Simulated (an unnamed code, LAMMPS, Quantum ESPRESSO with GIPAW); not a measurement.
# 17O and 177Hf NMR of a model of amorphous hafnia, part 3 of 3

LAMMPS, the unnamed code and Quantum ESPRESSO with GIPAW; PBE.

So far. Step 3 (Field gradients): Electrostatic potential energy in the ab plane at fractional z = 0.052, with atoms of Hf and O within 0.2 Å of it. With pseudopotentials it is smooth inside the atoms' cores, unlike the true potential.

**5. Shieldings**

Level of this step: DFT, PBE, plane-wave PAW (pslibrary 1.0.0 recipes), scalar-relativistic, GIPAW shieldings (Quantum ESPRESSO with GIPAW).

A weak, long-wave magnetic field induces currents, and the field that they make at each nucleus is its shielding.

File nmr.in:

```
&inputgipaw
  job = 'nmr'
  prefix = 'x'
  tmp_dir = './tmp/'
  restart_mode = 'from_scratch'
  verbosity = 'low'
  q_gipaw = 0.01
  spline_ps = .true.
  conv_threshold = 1.0d-12
  use_nmr_macroscopic_shape = .false.
  pawproj(1) = .true.
  pawproj(2) = .true.
/
```

Started as:

```
> mpirun -np 4 gipaw.x -in nmr.in > nmr.out
```

The log of the run:

```text
[banner, memory and clock lines left out]
[a note of our patched build left out]

     Parallelizing q-star over 1 images

     IMPORTANT: XC functional enforced from input :
     Exchange-correlation= PBE
                           (   1   4   3   4   0   0   0)
     Any further DFT definition will be discarded
     Please, verify this is what you really want

[...]
projs nearly linearly dependent: l=0  n1,n2= 1, 2  s=  0.99147778
[...]
alpha_pv=    121.5984 eV

     spline_ps is .false., expect some extrapolation errors

     q-space interpolation up to    60.00 Rydberg

     GIPAW job: nmr
     NMR macroscopic correction: no
[...]
Computing the magnetic susceptibility     isolve=0    ethr=  0.1000E-11
     Starting from scratch
     k-point #    1 of     4      pool #  1
[...]
End of magnetic susceptibility calculation

     f-sum rule (1st term):
          -276.0279         -0.0022         -0.0014
            -0.0032       -276.0230         -0.0007
            -0.0013         -0.0013       -276.0891

     f-sum rule (2nd term):
            -5.0057          0.0136          0.0007
             0.0138         -5.0157          0.0012
             0.0007          0.0012         -4.9769

     f-sum rule (should be  -281.1062):
          -281.0336          0.0114         -0.0007
             0.0107       -281.0386          0.0005
            -0.0006         -0.0001       -281.0660

[... susceptibilities left out ...]
     Contributions to the NMR chemical shifts: -------------------------------

     Macroscopic shape contribution in ppm:                    0.00
             0.0000          0.0000          0.0000
             0.0000          0.0000          0.0000
             0.0000          0.0000          0.0000

     Core contribution in ppm:

     Atom  1  Hf  pos: (  1.044782  0.827678  0.040459)  core sigma:        8993.60
     Atom  2  Hf  pos: (  0.361502  0.385181  0.048857)  core sigma:        8993.60
     Atom  3  Hf  pos: (  0.820802  0.493658  0.047185)  core sigma:        8993.60
     Atom  4  Hf  pos: (  0.055282  0.200478  0.301471)  core sigma:        8993.60
     Atom  5  Hf  pos: (  0.404394  0.397706  0.500537)  core sigma:        8993.60
[...]
Atom 11  Hf  pos: (  0.965639  0.675940  0.499915)  core sigma:        8993.60
     Atom 12  O   pos: (  0.570885  0.554266  0.032807)  core sigma:         271.07
     Atom 13  O   pos: (  0.173774  0.066034  0.500991)  core sigma:         271.07
     Atom 14  O   pos: (  0.527168  0.878402  0.707521)  core sigma:         271.07
     Atom 15  O   pos: (  0.988873  0.970347  0.725006)  core sigma:         271.07
     Atom 16  O   pos: (  0.182897 -0.005349  0.892109)  core sigma:         271.07
[...]
Atom 33  O   pos: (  0.795213  0.874549  0.481219)  core sigma:         271.07

     Bare contribution in ppm:

     Atom  1  Hf  pos: (  1.044782  0.827678  0.040459)  bare sigma:          26.71
[...]
Atom  2  Hf  pos: (  0.361502  0.385181  0.048857)  bare sigma:          17.68
[...]
Atom  3  Hf  pos: (  0.820802  0.493658  0.047185)  bare sigma:          24.57
[...]
Atom  4  Hf  pos: (  0.055282  0.200478  0.301471)  bare sigma:          17.54
[...]
Atom  5  Hf  pos: (  0.404394  0.397706  0.500537)  bare sigma:           8.51
[...]
Atom 11  Hf  pos: (  0.965639  0.675940  0.499915)  bare sigma:          15.69
[...]
Atom 12  O   pos: (  0.570885  0.554266  0.032807)  bare sigma:         -32.66
[...]
Atom 13  O   pos: (  0.173774  0.066034  0.500991)  bare sigma:         -37.58
[...]
Atom 14  O   pos: (  0.527168  0.878402  0.707521)  bare sigma:         -35.80
[...]
Atom  9  Hf  pos: (  0.680207  0.081109  0.266415)  Total sigma:        4923.76
[...]
Hf      9    anisotropy:   -715.69    eta:    0.3736
[...]
Atom 10  Hf  pos: (  0.063721  0.175465  0.723975)  Total sigma:        4984.93
[...]
Hf     10    anisotropy:    283.03    eta:    0.8810
[...]
Atom 11  Hf  pos: (  0.965639  0.675940  0.499915)  Total sigma:        4772.84
[...]
Hf     11    anisotropy:   1009.00    eta:    0.4718
[...]
Atom 12  O   pos: (  0.570885  0.554266  0.032807)  Total sigma:         -97.96
[...]
O      12    anisotropy:   -111.34    eta:    0.8150
[...]
Atom 13  O   pos: (  0.173774  0.066034  0.500991)  Total sigma:        -114.32
[...]
O      13    anisotropy:    178.18    eta:    0.7274
[...]
Atom 14  O   pos: (  0.527168  0.878402  0.707521)  Total sigma:        -109.80
[...]
O      14    anisotropy:    186.79    eta:    0.3918
[...]
Atom 15  O   pos: (  0.988873  0.970347  0.725006)  Total sigma:        -171.95
[...]
O      15    anisotropy:    -75.06    eta:    0.6290
[...]
Atom 16  O   pos: (  0.182897 -0.005349  0.892109)  Total sigma:        -101.04
[...]
O      16    anisotropy:    143.71    eta:    0.8359
[...]
Atom 17  O   pos: (  0.945081  0.640048  0.231896)  Total sigma:        -109.32
[...]
O      17    anisotropy:    207.48    eta:    0.4914
[...]
Atom 18  O   pos: (  0.573584  0.209276  0.500270)  Total sigma:        -121.73
[...]
O      18    anisotropy:    258.39    eta:    0.4370
[...]
Atom 19  O   pos: (  0.084689  0.299244  0.055458)  Total sigma:         -61.02
[...]
O      19    anisotropy:   -175.23    eta:    0.8081
[...]
Atom 20  O   pos: (  0.503544  0.898655  0.276472)  Total sigma:         -93.48
[...]
O      20    anisotropy:    213.23    eta:    0.2318
[...]
Atom 21  O   pos: (  1.014107  0.987613  0.243617)  Total sigma:        -147.51
[...]
O      21    anisotropy:    150.21    eta:    0.5350
[...]
Atom 22  O   pos: (  0.530525  0.189690  0.037673)  Total sigma:        -112.22
[...]
O      22    anisotropy:    279.74    eta:    0.5136
[...]
Atom 23  O   pos: (  0.796301  0.316117  0.241268)  Total sigma:        -159.69
[...]
O      23    anisotropy:    155.22    eta:    0.4037
[...]
Atom 24  O   pos: (  0.939907  0.644816  0.769172)  Total sigma:        -114.54
[...]
O      24    anisotropy:    185.09    eta:    0.6499
[...]
Atom 25  O   pos: (  1.000402  0.413759  0.505872)  Total sigma:        -143.54
[...]
O      25    anisotropy:    203.66    eta:    0.4330
[...]
Atom 26  O   pos: (  0.292869  0.334187  0.715766)  Total sigma:         -93.85
[...]
O      26    anisotropy:    201.47    eta:    0.3446
[...]
Atom 27  O   pos: (  0.272064  0.632984  0.073319)  Total sigma:        -111.63
[...]
O      27    anisotropy:    110.83    eta:    0.9731
[...]
Atom 28  O   pos: (  0.808160  0.310180  0.770037)  Total sigma:        -162.62
[...]
O      28    anisotropy:    112.37    eta:    0.8126
[...]
Atom 29  O   pos: (  0.299285  0.322046  0.288180)  Total sigma:         -93.96
[...]
O      29    anisotropy:    180.64    eta:    0.3244
[...]
Atom 30  O   pos: (  0.548093  0.592869  0.483825)  Total sigma:        -216.37
[...]
O      30    anisotropy:    325.53    eta:    0.3077
[...]
Atom 31  O   pos: (  0.217348  0.645239  0.504840)  Total sigma:        -116.31
[...]
O      31    anisotropy:    361.10    eta:    0.4553
[...]
Atom 32  O   pos: (  0.760917  0.873424  0.052065)  Total sigma:         -63.36
[...]
O      32    anisotropy:   -150.58    eta:    0.6793
[...]
Atom 33  O   pos: (  0.795213  0.874549  0.481219)  Total sigma:        -162.28
[...]
O      33    anisotropy:    231.98    eta:    0.1156
[...]
```

This build of gipaw.x prints that it isn't audited and that its numbers are no references by themselves.

The f-sum rule, a check on cutoff and mesh, is missed by at most 0.073 electrons on its diagonal, or 0.002 an atom.

**6. Sites, surroundings and shifts**

A spectrum shows classes of sites and no single atoms, so each atom is labelled by its neighbours.

The shieldings hold no macroscopic shape term. Neighbours count within bond cut-offs, each next neighbour once, also across a shared edge; Qn counts bridges to any network cation, and angles are those at anions between two network cations; modifiers count anions within a fixed reach (Li 2.6, Na and Ca 3.0, Sr 3.2, Ba 3.4, K 3.45 Å to O), and bonds to H stay out of an anion's mean; (×n) marks like atoms. Qn is a tetrahedron with n bridging anions; a number in brackets is a coordination number. C_Q is for 17O and 177Hf.

```csv
atom,surroundings,further,mean bond (Å),bridge angle (°),σ_iso (ppm),span (ppm),C_Q (MHz),η_Q
Hf1,Hf[7],next 10 Hf (an anion bridges three) (a shared edge),2.167,-,5003,851,-599.6,0.95
Hf2,Hf[6],next 10 Hf (an anion bridges three) (a shared edge),2.101,-,4589,755,1806.9,0.71
Hf3,Hf[6],next 10 Hf (an anion bridges three) (a shared edge),2.119,-,4933,475,1273.0,0.05
Hf4,Hf[6],next 9 Hf (an anion bridges three) (a shared edge),2.108,-,4704,835,-2352.4,0.73
Hf5,Hf[5],next 8 Hf (an anion bridges three) (a shared edge),2.070,112,4466,1534,1428.6,0.67
Hf6,Hf[5],next 8 Hf (an anion bridges three) (a shared edge),2.035,112,4579,1059,-1752.9,0.36
Hf7,Hf[6],next 9 Hf (an anion bridges three) (a shared edge),2.117,-,4794,1492,1490.6,0.39
Hf8,Hf[7],next 10 Hf (an anion bridges three) (a shared edge),2.181,-,4940,580,-1744.9,0.63
Hf9,Hf[7],next 10 Hf (an anion bridges three) (a shared edge),2.187,-,4924,805,-1068.7,0.87
Hf10,Hf[7],next 10 Hf (an anion bridges three) (a shared edge),2.158,-,4985,366,571.0,0.94
Hf11,Hf[5],next 10 Hf (an anion bridges three),2.097,-,4773,1168,2707.9,0.73
O12,O on 3 (HfHfHf),-,2.111,-,-98.0,141.6,0.57,0.81
O13,O on 3 (HfHfHf),-,2.130,-,-114.3,221.4,1.71,0.29
O14,O on 3 (HfHfHf),-,2.044,-,-109.8,211.2,2.15,0.50
O15,O on 3 (HfHfHf),-,2.078,-,-172.0,90.8,-0.98,0.76
O16,O on 3 (HfHfHf),-,2.145,-,-101.0,183.8,1.31,0.56
O17,O on 3 (HfHfHf),-,2.176,-,-109.3,241.5,2.18,0.99
O18,O on 3 (HfHfHf),-,2.135,-,-121.7,296.0,1.93,0.74
O19,O on 4 (HfHfHfHf),-,2.212,-,-61.0,222.4,1.28,0.58
O20,O on 3 (HfHfHf),-,2.071,-,-93.5,229.7,1.75,0.53
O21,O on 3 (HfHfHf),-,2.096,-,-147.5,177.0,1.67,0.38
O22,O on 3 (HfHfHf),-,2.218,-,-112.2,327.6,-1.42,0.71
O23,O on 3 (HfHfHf),-,2.099,-,-159.7,176.1,2.25,0.55
O24,O on 3 (HfHfHf),-,2.146,-,-114.5,225.2,-2.21,0.70
O25,O on 3 (HfHfHf),-,2.123,-,-143.5,233.1,1.67,0.91
O26,O on 3 (HfHfHf),-,2.066,-,-93.8,224.6,1.50,0.93
O27,O on 3 (HfHfHf),-,2.086,-,-111.6,146.8,-0.75,0.89
O28,O on 3 (HfHfHf),-,2.093,-,-162.6,142.8,1.62,0.62
O29,O on 3 (HfHfHf),-,2.053,-,-94.0,200.2,1.69,0.57
O30,bridging Hf-O-Hf,-,1.985,112,-216.4,358.9,0.88,0.78
O31,O on 3 (HfHfHf),-,2.168,-,-116.3,415.9,-1.21,0.71
O32,O on 4 (HfHfHfHf),-,2.260,-,-63.4,184.7,1.33,0.97
O33,O on 3 (HfHfHf),-,2.184,-,-162.3,240.9,2.10,0.11
```

Gathered by surroundings (P_Q = |C_Q| (1 + η²/3)^½):

```csv
nucleus,surroundings,atoms,scale,mean (ppm),range (ppm),mean P_Q (MHz)
17O,bridging Hf-O-Hf,1,σ_iso,-216.4,-,0.97
17O,O on 3 (HfHfHf),19,σ_iso,-123.0,-172.0 to -93.5,1.73
17O,O on 4 (HfHfHfHf),2,σ_iso,-62.2,-63.4 to -61.0,1.43
177Hf,Hf[5],3,σ_iso,4606,4466 to 4773,2085.77
177Hf,Hf[6],4,σ_iso,4755,4589 to 4933,1826.86
177Hf,Hf[7],4,σ_iso,4963,4924 to 5003,1096.57
```

**7. Outcome**

```yaml
non_bridging_anions_per_network_cation: 0.00
17o_bridging_hf_o_hf: 1 atom, mean σ_iso -216.4 ppm, mean P_Q 0.97 MHz
17o_o_on_3_hfhfhf: 19 atoms, mean σ_iso -123.0 ppm, mean P_Q 1.73 MHz
17o_o_on_4_hfhfhfhf: 2 atoms, mean σ_iso -62.2 ppm, mean P_Q 1.43 MHz
177hf_hf_with_5_neighbours: 3 atoms, mean σ_iso 4606 ppm, mean P_Q 2085.77 MHz
177hf_hf_with_6_neighbours: 4 atoms, mean σ_iso 4755 ppm, mean P_Q 1826.86 MHz
177hf_hf_with_7_neighbours: 4 atoms, mean σ_iso 4963 ppm, mean P_Q 1096.57 MHz
```

What this shows: The 33 atoms fall into 6 classes of surroundings; 17O covers σ_iso -216.4 to -61.0 ppm over bridging Hf-O-Hf, O on 3 (HfHfHf) and O on 4 (HfHfHfHf). The cell shrank by 0.9 % in volume. The shares of structural units belong to this one small cell, cooled at 50 K/ps, and are not those of a real glass. The swapped cations sit on sites inherited from the quenched model, so the network has not adjusted to them beyond a local relaxation. In tests on four oxide crystals this set-up gave field gradients 4 to 9 % above those of a second PAW code at oxygen, and 6 % below at Al in corundum. Spin-orbit coupling is missing, which matters for the heavy atoms and their light neighbours. Semilocal functionals place the empty d states of Hf too low, which deshields neighbouring O and F too much. The k mesh (2×2×2, shifted) is coarse and was not converged for this cell.

[Banner, clock, file and message-heading lines were taken out of the pw.x and gipaw.x logs.]

[Logs are printed without paths, hosts, clocks, repeated set-up lines and the standing remarks that a program may print on its own settings, such as how far it seeks lower states.]

[Hosts, paths, dates, database ids (printed as entryN), source tags and the programs' standing remarks are cut or masked in the printed files.]

[Where a shifted k mesh is named, it is that of the shielding runs; field gradients and relaxations by the unnamed code can have run on the unshifted mesh.]

[This study's Quantum ESPRESSO runs used a patched development version (8.0dev).]
